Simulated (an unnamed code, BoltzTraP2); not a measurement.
# KLiBr2 (invented, CuAu-ordered zincblende type): deformation potentials from strained cells

Aim: how do the band edges of KLiBr2 (invented, CuAu-ordered zincblende type) move and split under small strains? The cell was relaxed beforehand at this level; its volume lies 0.3 % over that of the starting entry.

Calculated with the unnamed code; DFT PBE, scalar-relativistic, plane waves, PAW.

## (1) Set-up

It takes space group P-4m2 (No. 115, tetragonal). The conventional cell has a = 4.598 Å, b = 4.598 Å, c = 6.901 Å, α = 90.00°, β = 90.00°, γ = 90.00°. Nearest to Li lie 4 Br at 2.63 Å. Nearest to K lie 4 Br at 3.16 Å. Nearest to Br lie 2 Li at 2.63 Å and 2 K at 3.16 Å. Farther neighbours and most contacts between anions are not listed.

## (2) Tighter thresholds

The runs that follow take small differences, which need a base closer to rest than an ordinary relaxation gives.

File input.yaml:

```yaml
crystal:
  lattice:
    - [4.5982090835, 0.0, 0.0]
    - [0.0, 4.5982090835, 0.0]
    - [0.0, 0.0, 6.9006520584]
  atoms:
    - { symbol: Li, position: [0.0, 0.0, 0.0] }
    - { symbol: K, position: [0.5, 0.5, 0.5] }
    - { symbol: Br, position: [0.0, 0.5, 0.1851791756] }
    - { symbol: Br, position: [0.5, 0.0, 0.8148208244] }
kpoints:
  mp_grid: { grid: [6, 6, 4] }
hamiltonian:
  xc: pbe
scf:
  occupations: { method: fixed }
output:
  forces: true
  stress: true
  eigenvalues: true
  write_density: true
  write_potential: true
  elf: true
  volumetric_format: npy
relax:
  adjacent_minimum: "off"
  f_tol: 0.001
  max_steps: 60
  cell: { stress_tol: 0.01 }
```

Run with:

```bash
$ dft run input.yaml --threads 2 --pin off --max-ram 5120MiB --backend cpu --events-out ev --progress --plain --runs-dir out
```

Numbers of over 12 decimals in the logs are rounded to 6 here.

The log of the run:

```text
Engine: dft, x86_64-unknown-linux-gnu
Pseudopotentials: kind: paw
Pseudopotential: Li, paw, valence charge 3, recommended cutoff 420 eV (normal), Li.paw
Pseudopotential: K, paw, valence charge 9, recommended cutoff 420 eV (normal), K.paw
Pseudopotential: Br, paw, valence charge 7, recommended cutoff 420 eV (normal), Br.paw
Functional definition: PBE
  parameter kappa = 0.804
[...]
F+E_penalty+E_count = -7315.17158240 eV   max|allowed force component| = 9.284e-4 eV/Å   (the final SCF, on the basis selected at the relaxed cell)
  cell:  # Å, volume = 145.8156 Å³
    - [4.597643, 0, 0]
    - [0, 4.597643, 0]
    - [0, 0, 6.898162]
  atoms:
    - { symbol: Li, position: [0, 0, 0] }
    - { symbol: K, position: [0.5, 0.5, 0.500000] }
    - { symbol: Br, position: [0, 0.5, 0.184872] }
    - { symbol: Br, position: [0.5, 0.0, 0.815128] }
[key lines of the parts left out:]
SCF converged after 7 iterations
Free energy (F): -7315.171582 eV
Fermi energy:    -0.276212 eV
P = ⅓ Tr σ = -0.0009 GPa (-0.009 kbar)
```

Run time: 16 s. Hardware: 2 threads of AMD EPYC 7R43, shared host; peak memory 0.45 GiB.

Little changed from the start: no atom moved by 0.005 Å and no cell edge by 0.1 %.

This step gave:

```yaml
free_energy: -7315.1716 eV
pressure: -9.31e-4 GPa
energy_per_atom: -1828.7929 eV
volume_per_atom: 36.45 Å³
vbm_k: 0, 0, -0.5
cbm_k: 0, 0, 0
gap_on_the_ground_state_mesh: 4.098 eV
direct_gap_on_the_ground_state_mesh: 4.131 eV
```

## (3) Effective masses

Central differences along 13 directions give the curvature at each extremum. Two step lengths are used, which the caption names.

File input.yaml:

```yaml
crystal:
  lattice:
    - [4.5976434986, 0.0, 0.0]
    - [0.0, 4.5976434986, 0.0]
    - [0.0, 0.0, 6.8981623167]
  atoms:
    - { symbol: Li, position: [0.0, 0.0, 0.0] }
    - { symbol: K, position: [0.5, 0.5, 0.5] }
    - { symbol: Br, position: [0.0, 0.5, 0.184871845] }
    - { symbol: Br, position: [0.5, 0.0, 0.815128155] }
kpoints:
  mp_grid: { grid: [6, 6, 4] }
hamiltonian:
  xc: pbe
scf:
  occupations: { method: gaussian, width: 0.01 }
  n_extra_bands: 10
output:
  eigenvalues: true
  eigenstates:
    kpoints:
      - [0.0, 0.0, 0.0]
      - [0.005853902, 0.0, 0.0]
      - [0.0, 0.005853902, 0.0]
      - [0.0, 0.0, 0.008783013]
      - [0.004139333, 0.004139333, 0.0]
      - [0.004139333, -0.004139333, 0.0]
      - [0.004139333, 0.0, 0.006210528]
      - [0.004139333, 0.0, -0.006210528]
      [... 151 more points cut here ...]
checkpoint:
  read: start.run
  write: ck
  compress: false
  write_wavefunctions: false
  write_every: 100000
```

The log of the run:

```text
Warning: checkpoint.read: basis.xc_grid differs: saved 2, current 1 (points along each axis for each point of the dense box; where the key is left out runs that use forces, runs that use the stress, dielectric runs by a finite field, finite-displacement phonons, runs of phonons.displacement_patterns under a GGA or a meta-GGA, phonons by method: dfpt, dielectric runs by the response, runs on support functions, runs on [...]
[...]
--- Band table (eV; the first three rows and the last of 30) ---
  k-point 0: bands = [... 9 lower, -1.0039, -0.4989, -0.3093, -0.3093, 3.8212, 5.2890, 6.9155, 8.1507, ... 6 higher]
  k-point 1: bands = [... 9 lower, -1.0181, -0.6546, -0.2924, -0.2924, 4.2296, 5.4484, 6.8183, 7.8435, ... 6 higher]
  k-point 2: bands = [... 9 lower, -1.0317, -0.8579, -0.2762, -0.2762, 4.9062, 5.4342, 6.5332, 7.6209, ... 6 higher]
  k-point 29: bands = [... 9 lower, -1.0867, -0.8612, -0.8612, -0.5953, 6.1454, 6.1454, 6.3588, 8.4795, ... 6 higher]
[key lines of the parts left out:]
SCF converged after 3 iterations
Free energy (F): -7315.171775 eV
Fermi energy:    1.772508 eV
```

The job ended after 28 s (2 threads; peak memory 0.57 GiB).

Numbers from this step:

| Quantity | Value |
| --- | --- |
| free energy | -7315.1718 eV |
| gap | 4.097 eV |
| gap on the ground-state mesh | 4.097 eV |
| direct gap on the ground-state mesh | 4.130 eV |
| least direct gap at the extrema | 4.130 eV |

Principal masses from central differences at 0.008 and 0.03 1/Å; none where several bands meet, where no mass tensor could be fitted or where the gap at the point is too small for a parabola. Band extrema:

```
      band     point      k1      k2    k3  valleys in the zone  degeneracy  E - E_VBM (eV)  direct gap there (eV)  m1 (m_e)  m2 (m_e)  m3 (m_e)  DOS mass of one valley (m_e)  conductivity mass (m_e)  non-parabolicity (1/eV)
conduction         Γ       0       0     0                    1           1           4.097                   4.13     0.443     0.469     0.469                          0.46                     0.46                        -
   valence         Z       0       0  -0.5                    1           2               0                  5.182         -         -         -                             -                        -                        -
   valence  Γ-M 0.50  0.2502  0.2502     0                    4           1         -0.0293                  5.375      6.67      8.02      9.38                          7.95                     7.87                        -
```

The refined gap is 4.097 eV, within a few meV of the value on the ground-state mesh.

## (4) Strained cell: uniform, +0.5 %

Uniform scaling of the cell gives the volume potentials and the stiffness against it.

The cell differs from the one that the last finished run ended in (a 4.598 → 4.621 Å, b 4.598 → 4.621 Å, c 6.898 → 6.933 Å).

File input.yaml:

```yaml
crystal:
  lattice:
    - [4.6206317161, 0.0, 0.0]
    - [0.0, 4.6206317161, 0.0]
    - [0.0, 0.0, 6.9326531283]
  atoms:
    - { symbol: Li, position: [0.0, 0.0, 0.0] }
    - { symbol: K, position: [0.5, 0.5, 0.5] }
    - { symbol: Br, position: [0.0, 0.5, 0.184871845] }
    - { symbol: Br, position: [0.5, 0.0, 0.815128155] }
kpoints:
  mp_grid: { grid: [4, 4, 4] }
hamiltonian:
  xc: pbe
scf:
  occupations: { method: gaussian, width: 0.01 }
  n_extra_bands: 8
output:
  forces: true
  stress: true
  eigenvalues: true
  eigenstates: { kpoints: [[0.0, 0.0, 0.0], [0.0, 0.0, 0.5]] }
  write_potential: true
  volumetric_format: npy
relax:
  adjacent_minimum: "off"
  f_tol: 0.002
  max_steps: 30
```

The log of the run:

```text
[...]
k-point 17: bands = [... 9 lower, -1.1467, -0.9320, -0.9320, -0.6731, 6.0532, 6.0532, 6.2672, 8.3375, ... 4 higher]
--- Relaxed structure (2 steps of the walk, 2 accepted, 0 SCFs on fresh bases) ---
  F+E_penalty+E_count = -7315.17000035 eV   max|allowed force component| = 2.781e-5 eV/Å
  atoms:
    - { symbol: Li, position: [0, 0.0, 0] }
    - { symbol: K, position: [0.500000, 0.500000, 0.5] }
    - { symbol: Br, position: [0, 0.500000, 0.185337] }
    - { symbol: Br, position: [0.500000, 0.0, 0.814663] }
[key lines of the parts left out:]
SCF converged after 4 iterations
Free energy (F): -7315.170000 eV
Fermi energy:    1.677500 eV
P = ⅓ Tr σ = -0.1922 GPa (-1.922 kbar)
```

The job ended after 6.5 s (2 threads; peak memory 0.43 GiB; 12 s of CPU time).

No atom moved by 0.005 Å in the relaxation.

A gap read on the k-mesh alone can miss the band edges.

From the run's Fermi level; bands 1 to 13 are filled. Levels at the listed points:

```
k1  k2   k3  band 11 (eV)  band 12 (eV)  band 13 (eV)  band 14 (eV)  band 15 (eV)  band 16 (eV)
 0   0    0        -2.256         -2.07         -2.07         2.039         3.531         5.146
 0   0  0.5        -2.607        -2.039        -2.039         3.116         3.632         4.774
```

The pressure is -0.19 GPa.

## (5) Strained cell: uniform, -0.5 %

The opposite sign, so that central differences cancel the even orders.

The cell differs from the one that the last finished run ended in (a 4.621 → 4.575 Å, b 4.621 → 4.575 Å, c 6.933 → 6.864 Å).

Changes to input.yaml since step 4:

```diff
@@ -2,5 +2,5 @@
   lattice:
-    - [4.6206317161, 0.0, 0.0]
-    - [0.0, 4.6206317161, 0.0]
-    - [0.0, 0.0, 6.9326531283]
+    - [4.5746552811, 0.0, 0.0]
+    - [0.0, 4.5746552811, 0.0]
+    - [0.0, 0.0, 6.8636715051]
   atoms:
```

The log of the run:

```text
[...]
Crystal: 4 atoms, lattice volume = 143.639 Å³
Basis set: ecut = 420 eV, 2807 PW (Γ), exchange–correlation on 64×64×96 points (8 copies of the dense FFT grid, shifted against one another)
Bands: 21, of which v1, the nominal top of the filled ones, is band 13 counted from 1 (12 counted from 0)
Symmetry: 8 space group operations
[...]
k-point 17: bands = [... 9 lower, -1.0249, -0.7886, -0.7886, -0.5157, 6.2395, 6.2395, 6.4530, 8.6250, ... 4 higher]
--- Relaxed structure (2 steps of the walk, 2 accepted, 0 SCFs on fresh bases) ---
  F+E_penalty+E_count = -7315.16994078 eV   max|allowed force component| = 5.795e-4 eV/Å
  atoms:
    - { symbol: Li, position: [0, 0.0, 0.0] }
    - { symbol: K, position: [0.5, 0.5, 0.5] }
    - { symbol: Br, position: [0, 0.5, 0.184458] }
    - { symbol: Br, position: [0.5, 0.0, 0.815542] }
[key lines of the parts left out:]
SCF converged after 4 iterations
Free energy (F): -7315.169941 eV
Fermi energy:    1.870136 eV
P = ⅓ Tr σ = 0.2070 GPa (2.070 kbar)
```

Wall time 6 s (2 threads); peak memory 0.42 GiB.

No atom moved by 0.005 Å in the relaxation.

From the run's Fermi level; bands 1 to 13 are filled. Levels at the listed points:

```
k1  k2   k3  band 11 (eV)  band 12 (eV)  band 13 (eV)  band 14 (eV)  band 15 (eV)  band 16 (eV)
 0   0    0        -2.287        -2.094        -2.094         2.058         3.501         5.139
 0   0  0.5        -2.655        -2.059        -2.059         3.152         3.691         4.746
```

The pressure is 0.21 GPa.

## (6) Strained cell: along x, +0.5 %

A stretch along x gives the potentials and stresses for that axis.

The cell differs from the one that the last finished run ended in (a 4.575 → 4.621 Å, b 4.575 → 4.598 Å, c 6.864 → 6.898 Å).

Changes to input.yaml since step 5:

```diff
@@ -2,5 +2,5 @@
   lattice:
-    - [4.5746552811, 0.0, 0.0]
-    - [0.0, 4.5746552811, 0.0]
-    - [0.0, 0.0, 6.8636715051]
+    - [4.6206317161, 0.0, 0.0]
+    - [0.0, 4.5976434986, 0.0]
+    - [0.0, 0.0, 6.8981623167]
   atoms:
```

The log of the run:

```text
[...]
Crystal: 4 atoms, lattice volume = 146.545 Å³
Basis set: ecut = 420 eV, 2871 PW (Γ), exchange–correlation on 64×64×96 points (8 copies of the dense FFT grid, shifted against one another)
Bands: 21, of which v1, the nominal top of the filled ones, is band 13 counted from 1 (12 counted from 0)
Symmetry: 4 space group operations
[...]
k-point 26: bands = [... 9 lower, -1.1080, -0.8903, -0.8786, -0.6190, 6.1137, 6.1223, 6.3313, 8.4373, ... 4 higher]
--- Relaxed structure (3 steps of the walk, 3 accepted, 0 SCFs on fresh bases) ---
  F+E_penalty+E_count = -7315.17113701 eV   max|allowed force component| = 1.591e-3 eV/Å
  atoms:
    - { symbol: Li, position: [0.0, 0.0, -0.000169562] }
    - { symbol: K, position: [0.5, 0.5, 0.499430] }
    - { symbol: Br, position: [0.0, 0.5, 0.185247] }
    - { symbol: Br, position: [0.5, 0.0, 0.815493] }
[key lines of the parts left out:]
SCF converged after 4 iterations
Free energy (F): -7315.171137 eV
Fermi energy:    1.744734 eV
P = ⅓ Tr σ = -0.0628 GPa (-0.628 kbar)
```

Run time: 13 s. Hardware: 2 threads; peak memory 0.44 GiB.

Hardly anything moved in the relaxation; the energy changed by under 0.2 meV an atom.

From the run's Fermi level; bands 1 to 13 are filled. Levels at the listed points:

```
k1  k2   k3  band 11 (eV)  band 12 (eV)  band 13 (eV)  band 14 (eV)  band 15 (eV)  band 16 (eV)
 0   0    0         -2.27        -2.092        -2.074         2.042         3.518         5.141
 0   0  0.5        -2.627        -2.059        -2.042         3.129          3.65         4.769
```

## (7) Strained cell: along x, -0.5 %

The same strain reversed: the difference of the two runs gives the linear term.

The cell differs from the one that the last finished run ended in (a 4.621 → 4.575 Å).

Changes to input.yaml since step 6:

```diff
@@ -2,3 +2,3 @@
   lattice:
-    - [4.6206317161, 0.0, 0.0]
+    - [4.5746552811, 0.0, 0.0]
     - [0.0, 4.5976434986, 0.0]
```

The log of the run:

```text
[...]
Crystal: 4 atoms, lattice volume = 145.087 Å³
Basis set: ecut = 420 eV, 2847 PW (Γ), exchange–correlation on 64×64×96 points (8 copies of the dense FFT grid, shifted against one another)
Bands: 21, of which v1, the nominal top of the filled ones, is band 13 counted from 1 (12 counted from 0)
Symmetry: 4 space group operations
[...]
--- Relaxed structure (3 steps of the walk, 3 accepted, 0 SCFs on fresh bases) ---
  F+E_penalty+E_count = -7315.17110491 eV   max|allowed force component| = 1.192e-3 eV/Å
  atoms:
    - { symbol: Li, position: [0.0, 0.0, 0.000352014] }
    - { symbol: K, position: [0.500000, 0.5, 0.500434] }
    - { symbol: Br, position: [0.0, 0.5, 0.184528] }
    - { symbol: Br, position: [0.500000, 0.0, 0.814686] }
[key lines of the parts left out:]
SCF converged after 4 iterations
Free energy (F): -7315.171105 eV
Fermi energy:    1.808796 eV
P = ⅓ Tr σ = 0.0647 GPa (0.647 kbar)
```

Wall time 12 s (2 threads); peak memory 0.44 GiB.

Hardly anything moved in the relaxation; the energy changed by under 0.2 meV an atom.

From the run's Fermi level; bands 1 to 13 are filled. Levels at the listed points:

```
k1  k2   k3  band 11 (eV)  band 12 (eV)  band 13 (eV)  band 14 (eV)  band 15 (eV)  band 16 (eV)
 0   0    0         -2.28        -2.096        -2.081         2.047         3.507         5.137
 0   0  0.5        -2.642        -2.062        -2.047         3.131         3.665         4.745
```

## (8) Strained cell: along z, +0.5 %

A stretch along z gives the potentials and stresses for that axis.

The cell differs from the one that the last finished run ended in (a 4.575 → 4.598 Å, c 6.898 → 6.933 Å).

Changes to input.yaml since step 7:

```diff
@@ -2,5 +2,5 @@
   lattice:
-    - [4.5746552811, 0.0, 0.0]
+    - [4.5976434986, 0.0, 0.0]
     - [0.0, 4.5976434986, 0.0]
-    - [0.0, 0.0, 6.8981623167]
+    - [0.0, 0.0, 6.9326531283]
   atoms:
```

The log of the run:

```text
[...]
Crystal: 4 atoms, lattice volume = 146.545 Å³
Basis set: ecut = 420 eV, 2855 PW (Γ), exchange–correlation on 64×64×96 points (8 copies of the dense FFT grid, shifted against one another)
Bands: 21, of which v1, the nominal top of the filled ones, is band 13 counted from 1 (12 counted from 0)
Symmetry: 8 space group operations
[...]
k-point 17: bands = [... 9 lower, -1.1038, -0.8858, -0.8858, -0.6266, 6.1077, 6.1077, 6.3225, 8.4203, ... 4 higher]
--- Relaxed structure (2 steps of the walk, 2 accepted, 0 SCFs on fresh bases) ---
  F+E_penalty+E_count = -7315.17110322 eV   max|allowed force component| = 2.056e-4 eV/Å
  atoms:
    - { symbol: Li, position: [0, 0.0, 0.0] }
    - { symbol: K, position: [0.5, 0.5, 0.5] }
    - { symbol: Br, position: [0, 0.5, 0.185405] }
    - { symbol: Br, position: [0.5, 0.0, 0.814595] }
[key lines of the parts left out:]
SCF converged after 4 iterations
Free energy (F): -7315.171103 eV
Fermi energy:    1.740978 eV
P = ⅓ Tr σ = -0.0707 GPa (-0.707 kbar)
```

It took 7.4 s on 2 threads; peak memory 0.43 GiB; 14 s of CPU time.

From the run's Fermi level; bands 1 to 13 are filled. Levels at the listed points:

```
k1  k2   k3  band 11 (eV)  band 12 (eV)  band 13 (eV)  band 14 (eV)  band 15 (eV)  band 16 (eV)
 0   0    0        -2.267        -2.076        -2.076         2.044         3.519         5.141
 0   0  0.5        -2.622        -2.044        -2.044         3.117         3.647         4.751
```

(Part 1 of 2 ends here.)

[Launcher and loader lines and one remark on files are left out of these logs.]

[Logs are printed without paths, hosts, clocks, repeated set-up lines and the standing remarks that a program may print on its own settings, such as how far it seeks lower states.]

[Hosts, paths, dates, database ids (printed as entryN), source tags and the programs' standing remarks are cut or masked in the printed files.]
